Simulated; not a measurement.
# Straining SiO2 (Imma): density functionals against G0W0

Wanted: gap changes of SiO2 (Imma) under several strains (per length; ions relaxed at each).

Main program and level: unnamed code; a semilocal functional, HSE06 and G0W0, plane waves, PAW.

**1. The structure**

Symmetry: Imma, No. 74, orthorhombic system. The conventional cell has a = 5.247 Å, b = 9.554 Å, c = 8.883 Å, α = 90.00°, β = 90.00°, γ = 90.00°. Si has 4 O at 1.60 to 1.61 Å nearest. O has 2 Si at 1.61 Å nearest. Nearest to O lie 2 Si at 1.60 Å. Farther neighbours and most contacts between anions are not listed.

The start is the Materials Project's (PBE, PBE+U or r2SCAN) relaxed structure.

**2. Unstrained: relaxing the ions**

Gaps follow bond lengths, so the structure is brought to rest first.

This step: DFT, LDA, plane waves, PAW; PAW set soft_1.

The input, input.yaml:

```yaml
crystal:
  lattice:
    - [-2.62333646, 4.776753505, 4.441674725]
    - [2.62333646, -4.776753505, 4.441674725]
    - [2.62333646, 4.776753505, -4.441674725]
  atoms:
    - { symbol: Si, position: [0.9295488, 0.84494489, 0.08460391] }
    - { symbol: Si, position: [0.73965902, 0.15505511, 0.58460391] }
    - { symbol: Si, position: [0.0704512, 0.15505511, 0.91539609] }
    - { symbol: Si, position: [0.26034098, 0.84494489, 0.41539609] }
    - { symbol: O, position: [0.13068887, 0.88068887, 0.25] }
    - { symbol: O, position: [0.86931113, 0.11931113, 0.75] }
    - { symbol: O, position: [0.79317541, 0.5, 0.79317541] }
    - { symbol: O, position: [0.20682459, 0.0, 0.70682459] }
    - { symbol: O, position: [0.20682459, 0.5, 0.20682459] }
    - { symbol: O, position: [0.79317541, 0.0, 0.29317541] }
    - { symbol: O, position: [0.0, 0.0, 0.0] }
    - { symbol: O, position: [0.5, 0.0, 0.5] }
kpoints:
  mp_grid: { grid: [4, 4, 4] }
hamiltonian:
  xc: lda
  pseudopotentials: { kind: paw, paw: { folder: soft_1 }, xc_functional: pbe }
scf:
  occupations: { method: fermi_dirac, width: 0.02 }
relax:
  f_tol: 0.01
```

Started as:

```console
$ dft run input.yaml --threads 2 --pin off --max-ram 92160MiB --backend cuda --events-out ev --progress --plain --runs-dir out --devices 1 --max-vram 13GiB
```

Numbers of over 12 decimals in the logs are rounded to 6 here.

The program printed:

```text
GPUs: using 1 of 1 available (devices: 1).
Engine: dft, x86_64-unknown-linux-gnu
Pseudopotentials: kind: paw
Pseudopotential: Si, paw, valence charge 4, recommended cutoff 420 eV (normal), soft_1/Si.paw
Pseudopotential: O, paw, valence charge 6, recommended cutoff 420 eV (normal), soft_1/O.paw
Functional definition: SPW92
  exchange = slater_x
  correlation = pw_c
device memory: the entry about to start is reckoned to put 2.7 GiB on a device that reports 51.3 GiB free (of which the cap on the GPU budget leaves the run 13.0 GiB)
GPU FFT provider: cuFFT
GPU libraries: cuBLAS 13.8.2, cuFFT 12.4.0, cuSOLVER 12.3.4
Crystal: 12 atoms, lattice volume = 222.635 Å³
Basis set: ecut = 420 eV, 4321 PW (Γ)
Bands: 44, of which v1, the nominal top of the filled ones, is band 32 counted from 1 (31 counted from 0)
Symmetry: 8 space group operations
Space group: Imma (ITA 74), of the structure as read, at distance tolerance 6.1e-5 Å
k-points: 18 of 64
Non-local potential: Si, projectors of the file, l = 0: 2, l = 1: 2, l = 2: 1
Non-local potential: O, projectors of the file, l = 0: 2, l = 1: 2, l = 2: 1
PAW form: soft (Blöchl's): semilocal exchange-correlation on the pseudo side does not see the compensation charge
PAW frozen core: Si, regenerated for the run's functional, and the local potential with it (the file was generated under x = pbe(κ = 0.804, μ = 0.219515), c = pbe(β = 0.066725))
PAW frozen core: O, regenerated for the run's functional, and the local potential with it (the file was generated under x = pbe(κ = 0.804, μ = 0.219515), c = pbe(β = 0.066725))
PAW one-centre angular grid: Si, 110 points (default); XC on 64 Gauss nodes
PAW one-centre angular grid: O, 110 points (default); XC on 64 Gauss nodes
Initial density: superposition of atomic densities (chi_scale 0.1, normalization cell, long waves kept (reshape's long-wave potential 0.04 eV rms))
Initial wavefunctions: pseudopotential atomic-orbital guess
GPU buffer pool allocated for 110592 grid points (all kernels)
GPU transforms: local potential and band sums: pruned to the plane-wave sphere, on 48×48×48
Functional: x = slater, c = lda
SCF iter   1: F=—  HF=-6897.585139 eV  |F-HF|=—  |Δ(HF+E_count)|=         —  Δρ=1.07e-1  dr2=2.30e1  ethr=3.10e-3  ⟨swp⟩=7.4  Hψ=3922  notcnv=0  defer=11
preconditioner: auto → Resta (q_TF=auto, 2.216 Å⁻¹)  ε∞=2.2  [insulator: Δε(μ)=7.377 eV  Ē_g=17.829 eV  σ=0.020 eV  W_gap=1.00  n_scr=40 (ndim 8)  ℏωp=19.9 eV  f_vac=0.295  D(μ)=0.00/eV (n_scr^D=0)  ε∞_Penn≈2.2]
SCF iter   2: F=—  HF=-6891.002737 eV  |F-HF|=—  |Δ(HF+E_count)|=    6.58e0  Δρ=3.83e-2  dr2=1.30e0  ethr=3.10e-3  ⟨swp⟩=4.1  Hψ=2163  notcnv=0  defer=111
[...]
SCF 1 converged in 8 iterations: F = -6890.612639 eV  dr2 = 1.15e-6
[...]
relax step   1: F+E_penalty+E_count = -6890.61263915 eV  Δ(F+E_penalty+E_count) = +0.000e0 eV  max|allowed force component| = 8.878e-2 eV/Å  Δτ_max = 0.0000 Å  (8 SCF iters, dr2 threshold 2.50e-6 eV, accepted)
[...]
relax step   2: F+E_penalty+E_count = -6890.61309826 eV  Δ(F+E_penalty+E_count) = -4.591e-4 eV  max|allowed force component| = 4.662e-2 eV/Å  Δτ_max = 0.0016 Å  (4 SCF iters, dr2 threshold 4.93e-7 eV, accepted)
[...]
relax step   4: F+E_penalty+E_count = -6890.61347526 eV  Δ(F+E_penalty+E_count) = -8.459e-5 eV  max|allowed force component| = 2.779e-3 eV/Å  Δτ_max = 0.0048 Å  (5 SCF iters, accepted)
SCF converged after 5 iterations
Free energy (F): -6890.613475 eV
Harris-Foulkes:  -6890.613475 eV  (|F-HF|=5.38e-9)
Internal energy: -6890.613475 eV  (E = F + TS)
E sigma→0 (E₀):  -6890.613475 eV
Fermi energy:    1.870472 eV
--- Per-component energies (eV) ---
  E_band       = -503.109151
  E_kinetic    = 1547.661108
  E_local      = -6058.298380  (includes V_loc(G=0)·N_el)
  E_nonlocal   = 529.242177
  E_hartree    = 2387.958302
  E_xc         = -789.203363
  E_vxc        = -919.351234  (∫ρ·V_xc dr)
  E_paw        = -3165.877560  (= ΣΔE_a)
  E_vpaw       = -378.292557  (= ΣTr[D̂ρ^β])
  E_aug_tail   = 0.006879  (compensation charges beyond the density's cutoff)
  E_ewald      = -1343.215333
  E_core_change = 1.112695  (= ΣΔE_core)
  E_smearing   = -0.000000  (= −TS)
  E_closure    = -0.000000  (closes the sum)
  Σ components = -6890.613475   (vs F -6890.613475, Δ=0.00e0)
--- Forces (eV/Å), atoms counted from 1 ---
  atom   1  Si     0.00000000     0.00277885    -0.00084683
  atom   2  Si     0.00000000     0.00277885     0.00084683
  atom   3  Si     0.00000000    -0.00277885     0.00084683
  atom   4  Si     0.00000000    -0.00277885    -0.00084683
  atom   5  O      0.00000000     0.00000000     0.00241095
  atom   6  O      0.00000000     0.00000000    -0.00241095
  atom   7  O      0.00000000    -0.00153428     0.00000000
  atom   8  O      0.00000000     0.00153428    -0.00000000
  atom   9  O      0.00000000     0.00153428    -0.00000000
  atom  10  O      0.00000000    -0.00153428     0.00000000
  atom  11  O      0.00000000     0.00000000     0.00000000
  atom  12  O      0.00000000     0.00000000     0.00000000
  max |Σ_I F_I| component: 4.34e-19 eV/Å
--- Relaxed structure (4 steps of the walk, 4 accepted, 0 SCFs on fresh bases) ---
  F+E_penalty+E_count = -6890.61347526 eV   max|allowed force component| = 2.779e-3 eV/Å
  atoms:
    - { symbol: Si, position: [0.929996, 0.845015, 0.084981] }
    - { symbol: Si, position: [0.739967, 0.154985, 0.584981] }
    - { symbol: Si, position: [0.070004, 0.154985, 0.915019] }
    - { symbol: Si, position: [0.260033, 0.845015, 0.415019] }
    - { symbol: O, position: [0.131339, 0.881339, 0.25] }
    - { symbol: O, position: [0.868661, 0.118661, 0.750000] }
    - { symbol: O, position: [0.794010, 0.500000, 0.794010] }
    - { symbol: O, position: [0.205990, 0.0, 0.705990] }
    - { symbol: O, position: [0.205990, 0.5, 0.205990] }
    - { symbol: O, position: [0.794010, -5.551115123125783e-17, 0.294010] }
    - { symbol: O, position: [0, 0, 0] }
    - { symbol: O, position: [0.5, 0, 0.5] }
```

It took 18 s on 1 × NVIDIA H100 80GB HBM3 (shared by 6 runs) with 2 threads of AMD EPYC 7R13 (Zen 3), shared host; peak memory 0.93 GiB.

Step by step:

```tsv
step	energy less that of the first step (eV)	largest force component (eV/Å)
1	0.0000	0.0888
2	-0.0005	0.0466
3	-0.0008	0.0159
4	-0.0008	0.0028
```

The run keeps the 8 symmetry operations that it works with, so distortions that break them were not tested.

The relaxed structure:

```cif
data_structure
_symmetry_space_group_name_H-M 'P 1'
_symmetry_Int_Tables_number 1
_cell_length_a 7.0305
_cell_length_b 7.0305
_cell_length_c 7.0305
_cell_angle_alpha 136.182
_cell_angle_beta 94.401
_cell_angle_gamma 101.638
_cell_volume 222.64
loop_
_atom_site_label
_atom_site_type_symbol
_atom_site_fract_x
_atom_site_fract_y
_atom_site_fract_z
_atom_site_occupancy
Si1 Si 0.93000 0.84501 0.08498 1
Si2 Si 0.73997 0.15499 0.58498 1
Si3 Si 0.07000 0.15499 0.91502 1
Si4 Si 0.26003 0.84501 0.41502 1
O5 O 0.13134 0.88134 0.25000 1
O6 O 0.86866 0.11866 0.75000 1
O7 O 0.79401 0.50000 0.79401 1
O8 O 0.20599 0.00000 0.70599 1
O9 O 0.20599 0.50000 0.20599 1
O10 O 0.79401 0.00000 0.29401 1
O11 O 0.00000 0.00000 0.00000 1
O12 O 0.50000 0.00000 0.50000 1
```

**3. Unstrained: LDA**

The input, input.yaml:

```yaml
crystal:
  lattice:
    - [-2.62333646, 4.776753505, 4.441674725]
    - [2.62333646, -4.776753505, 4.441674725]
    - [2.62333646, 4.776753505, -4.441674725]
  atoms:
    - { symbol: Si, position: [0.9299956487, 0.8450145592, 0.0849810896] }
    - { symbol: Si, position: [0.7399665304, 0.1549854408, 0.5849810896] }
    - { symbol: Si, position: [0.0700043513, 0.1549854408, 0.9150189104] }
    - { symbol: Si, position: [0.2600334696, 0.8450145592, 0.4150189104] }
    - { symbol: O, position: [0.1313392265, 0.8813392265, 0.25] }
    - { symbol: O, position: [0.8686607735, 0.1186607735, 0.75] }
    - { symbol: O, position: [0.794010451, 0.5, 0.794010451] }
    - { symbol: O, position: [0.205989549, 0.0, 0.705989549] }
    - { symbol: O, position: [0.205989549, 0.5, 0.205989549] }
    - { symbol: O, position: [0.794010451, 0.0, 0.294010451] }
    - { symbol: O, position: [0.0, 0.0, 0.0] }
    - { symbol: O, position: [0.5, 0.0, 0.5] }
kpoints:
  mp_grid: { grid: [6, 6, 6] }
  band_path:
    path:
      - [0.0, 0.0, 0.0]
      - [0.5, -0.5, 0.5]
      - [0.32540191, -0.32540191, 0.67459809]
      - [-0.32540191, 0.32540191, 0.32540191]
      - [0.46615628, 0.46615628, -0.46615628]
      - [0.53384372, -0.46615628, 0.46615628]
      - [0.0, 0.5, 0.0]
      - [0.25, 0.25, 0.25]
    npoints: 1
hamiltonian:
  xc: lda
  pseudopotentials: { kind: paw, paw: { folder: soft_1 }, xc_functional: pbe }
scf:
  occupations: { method: fermi_dirac, width: 0.02 }
  n_extra_bands: 8
output:
  eigenvalues: true
  forces: true
  stress: true
```

The program printed:

```text
[...]
GPUs: using 1 of 1 available (devices: 1).
[...]
GPU FFT provider: cuFFT
GPU libraries: cuBLAS 13.8.2, cuFFT 12.4.0, cuSOLVER 12.3.4
Crystal: 12 atoms, lattice volume = 222.635 Å³
Basis set: ecut = 420 eV, 4321 PW (Γ)
Bands: 40, of which v1, the nominal top of the filled ones, is band 32 counted from 1 (31 counted from 0)
Symmetry: 8 space group operations
[...]
k-points: 46 of 216
[...]
GPU buffer pool allocated for 110592 grid points (all kernels)
[...]
SCF iter   1: F=—  HF=-6897.605318 eV  |F-HF|=—  |Δ(HF+E_count)|=         —  Δρ=1.07e-1  dr2=2.31e1  ethr=3.10e-3  ⟨swp⟩=8.8  Hψ=9410  notcnv=0
[...]
SCF iter  10: F=-6890.613961 eV  HF=-6890.613961 eV  |F-HF|=1.02e-7  |Δ(HF+E_count)|=   5.07e-7  Δρ=3.15e-6  dr2=2.80e-8  ethr=1.56e-10  ⟨swp⟩=17.0  Hψ=11962  notcnv=0
SCF 1 converged in 10 iterations: F = -6890.613961 eV  dr2 = 2.80e-8
[...]
NSCF: frozen V_eff on 8 k-points
SCF converged after 10 iterations
Free energy (F): -6890.613961 eV
[...]
Internal energy: -6890.613961 eV  (E = F + TS)
E sigma→0 (E₀):  -6890.613961 eV
Fermi energy:    1.877572 eV
[...]
--- Forces (eV/Å), atoms counted from 1 ---
  atom   1  Si     0.00000000     0.00274900    -0.00082183
  atom   2  Si     0.00000000     0.00274900     0.00082183
  atom   3  Si     0.00000000    -0.00274900     0.00082183
  atom   4  Si     0.00000000    -0.00274900    -0.00082183
  atom   5  O      0.00000000     0.00000000     0.00229552
  atom   6  O      0.00000000     0.00000000    -0.00229552
  atom   7  O      0.00000000    -0.00151383    -0.00000000
  atom   8  O      0.00000000     0.00151383     0.00000000
  atom   9  O      0.00000000     0.00151383     0.00000000
  atom  10  O      0.00000000    -0.00151383    -0.00000000
  atom  11  O      0.00000000     0.00000000     0.00000000
  atom  12  O      0.00000000     0.00000000     0.00000000
  max |Σ_I F_I| component: 2.17e-19 eV/Å
--- Stress (GPa, compression-positive) ---
       -1.048332       0.000000       0.000000
        0.000000      -0.638236       0.000000
        0.000000       0.000000      -1.169581
  P = ⅓ Tr σ = -0.9520 GPa (-9.520 kbar)
--- Band table (eV; the first three rows and the last of 46) ---
  k-point 0: bands = [... 28 lower, -1.9178, -1.5787, -1.2804, -0.8544, 4.5743, 7.5399, 7.7564, 7.9506, ... 4 higher]
  k-point 1: bands = [... 28 lower, -1.8614, -1.7560, -1.2106, -1.0170, 4.8852, 7.5330, 7.8869, 7.9587, ... 4 higher]
  k-point 2: bands = [... 28 lower, -2.0894, -1.5206, -1.3768, -1.1555, 5.7021, 7.5232, 8.0109, 8.0279, ... 4 higher]
  k-point 45: bands = [... 28 lower, -1.4183, -1.0844, -1.0553, -0.8779, 6.4864, 6.5458, 6.8516, 6.9806, ... 4 higher]
```

Run time: 23 s. Hardware: 1 × NVIDIA H100 80GB HBM3 (shared by 6 runs) with 2 threads; peak memory 0.94 GiB.

This step gave:

```
pressure             : -0.9520 GPa
gap                  : 5.429 eV
valence top at       : Γ
conduction bottom at : Γ
least direct gap     : 5.429 eV
```

The gap is direct, at Γ.

**4. Unstrained: G0W0**

G0W0 replaces the xc potential by the self-energy, built once from these orbitals. Only a window of levels is corrected, while the sums run over the empty bands that the input names. This step takes PAW set soft_1 files.

This step: G0W0 on LDA, plane waves, PAW; PAW set soft_1.

input.yaml, the sections that differ from step 3:

```yaml
kpoints:
  mp_grid: { grid: [4, 4, 4] }
scf:
  occupations: { method: fixed }
gw:
  n_empty_bands: 837
  ecut_chi: 140
  qp_bands: [v4, c4]
  qp_kpoints: band_edges
  screening: { model: contour_deformation }
# crystal, hamiltonian: as in step 3
# output: removed
```

The program printed:

```text
GPUs: using 1 of 1 available (devices: 1).
[...]
GPU FFT provider: cuFFT
GPU libraries: cuBLAS 13.8.2, cuFFT 12.4.0, cuSOLVER 12.3.4
Crystal: 12 atoms, lattice volume = 222.635 Å³
Basis set: ecut = 420 eV, 4321 PW (Γ)
Bands: 44, of which v1, the nominal top of the filled ones, is band 32 counted from 1 (31 counted from 0)
Symmetry: 8 space group operations
[...]
k-points: 18 of 64
[...]
GPU buffer pool allocated for 110592 grid points (all kernels)
[...]
SCF iter   1: F=—  HF=-6897.606258 eV  |F-HF|=—  |Δ(HF+E_count)|=         —  Δρ=1.07e-1  dr2=2.30e1  ethr=3.10e-3  ⟨swp⟩=5.0  Hψ=3241  notcnv=0  defer=150
[...]
SCF iter  10: F=-6890.613475 eV  HF=-6890.613475 eV  |F-HF|=7.92e-8  |Δ(HF+E_count)|=   5.64e-7  Δρ=2.93e-6  dr2=2.29e-8  ethr=1.56e-10  ⟨swp⟩=15.6  Hψ=4437  notcnv=0
SCF 1 converged in 10 iterations: F = -6890.613475 eV  dr2 = 2.29e-8
[...]
G₀W₀ screening: q 1/18
[... further progress lines ...]
[...]
SCF converged after 10 iterations
Free energy (F): -6890.613475 eV
[...]
Internal energy: -6890.613475 eV  (E = F + TS)
E sigma→0 (E₀):  -6890.613475 eV
Fermi energy:    -0.854388 eV
[...]
--- Band table (eV; the first three rows and the last of 18) ---
  k-point 0: bands = [... 28 lower, -1.9178, -1.5787, -1.2804, -0.8544, 4.5743, 7.5399, 7.7564, 7.9506, ... 8 higher]
  k-point 1: bands = [... 28 lower, -1.9990, -1.6530, -1.1912, -1.1692, 5.2444, 7.5453, 7.9389, 8.0951, ... 8 higher]
  k-point 2: bands = [... 28 lower, -1.8262, -1.8262, -1.2446, -1.2446, 6.7659, 6.7659, 7.9934, 7.9934, ... 8 higher]
  k-point 17: bands = [... 28 lower, -1.4183, -1.0845, -1.0553, -0.8779, 6.4864, 6.5457, 6.8516, 6.9807, ... 8 higher]
--- G₀W₀: contour deformation, 6 samples at zero and on the imaginary axis and 2 off it, 64 q-points, 837 empty bands' worth ---
  eigenvalues of the whole cell's RPA ε∞ on this k-mesh (on a slab, of 1 + 4πα/V) = 1.8749, 1.9038, 1.9335; static W/v taken at q = 0 is 0.524224
  bands read: the sum over 869 bands ends inside a degenerate multiplet in 2 slots, whose members it reads at an even weight; the widest, k=2: bands 869 to 870 (counted from 1) at 1/2 each
  gw.qp_kpoints: band_edges: 18 of 18 stored k-points solved, in 1 pass; an edge of the gap read off the rows below is read off those points alone
    ik  band        ε_KS         Σx   Σc(E_QP)       V_xc       Z   E_QP_lin       E_QP  E_QP is
     0    29     -1.9178   -25.9730     3.9332   -20.0726  0.8055    -3.9208    -3.8849  root
     0    30     -1.5787   -26.2528     3.8935   -20.4498  0.8067    -3.5208    -3.4881  root
     0    31     -1.2804   -26.4590     3.9024   -20.6739  0.8073    -3.1940    -3.1630  root
     0    32     -0.8544   -26.9424     3.8890   -21.2182  0.8078    -2.7178    -2.6896  root
     0    33      4.5743    -4.9395    -2.6831    -8.9782  0.8890     5.9390     5.9300  root
     0    34      7.5399    -3.4106    -2.5917    -7.3252  0.8882     8.8728     8.8628  root
     0    35      7.7564    -8.6903    -3.8193   -14.7177  0.8635     9.9958     9.9644  root
     0    36      7.9506    -8.6716    -3.8586   -14.7473  0.8544    10.2019    10.1677  root
[...]
17    33      6.4864    -6.2307    -3.0448   -10.9632  0.8723     8.1907     8.1740  root
    17    34      6.5457    -7.2163    -3.2302   -12.2572  0.8697     8.3760     8.3564  root
    17    35      6.8516    -5.2605    -2.6951    -9.4593  0.8803     8.3681     8.3553  root
    17    36      6.9807    -3.6646    -2.2763    -7.0957  0.8965     8.1424     8.1356  root
```

The job ended after 3.2 min (1 × NVIDIA H100 80GB HBM3 (shared by 6 runs) with 2 threads; peak memory 4.4 GiB; 5.4 min of CPU time).

Numbers from this step:

```
bands summed                                 : 869
RPA ε∞ on this mesh (eigenvalues)            : 1.875, 1.904, 1.934
plane waves in the screening matrix          : 833
q-points in the mesh                         : 64
G0W0 gap on the mesh                         : 8.620 eV
k of the valence top                         : 0, 0, 0
k of the conduction bottom                   : 0, 0, 0
starting gap on the mesh                     : 5.429 eV
Z at the valence top                         : 0.8078
Z at the conduction bottom                   : 0.8890
least direct G0W0 gap on the computed points : 8.620 eV
```

The gap on the mesh goes from 5.43 eV to 8.62 eV, a correction of +3.19 eV. Between the two edge states, bare exchange in place of the xc potential would open the gap by 9.76 eV, and correlation takes back 6.57 eV.

(Part 1 of 5 ends here.)

[Paths, hosts, dates, memory and timing lines, banners, echoed tables and standing remarks are left out of the program output.]

[Logs are printed without paths, hosts, clocks, repeated set-up lines and the standing remarks that a program may print on its own settings, such as how far it seeks lower states.]

[Runs of the session that timed out or met a known fault of the program may be left out.]

[Cells called generated may have been cut or substituted from an entry of the Crystallography Open Database or the Materials Project.]

[Hosts, paths, dates, database ids (printed as entryN), source tags and the programs' standing remarks are cut or masked in the printed files.]
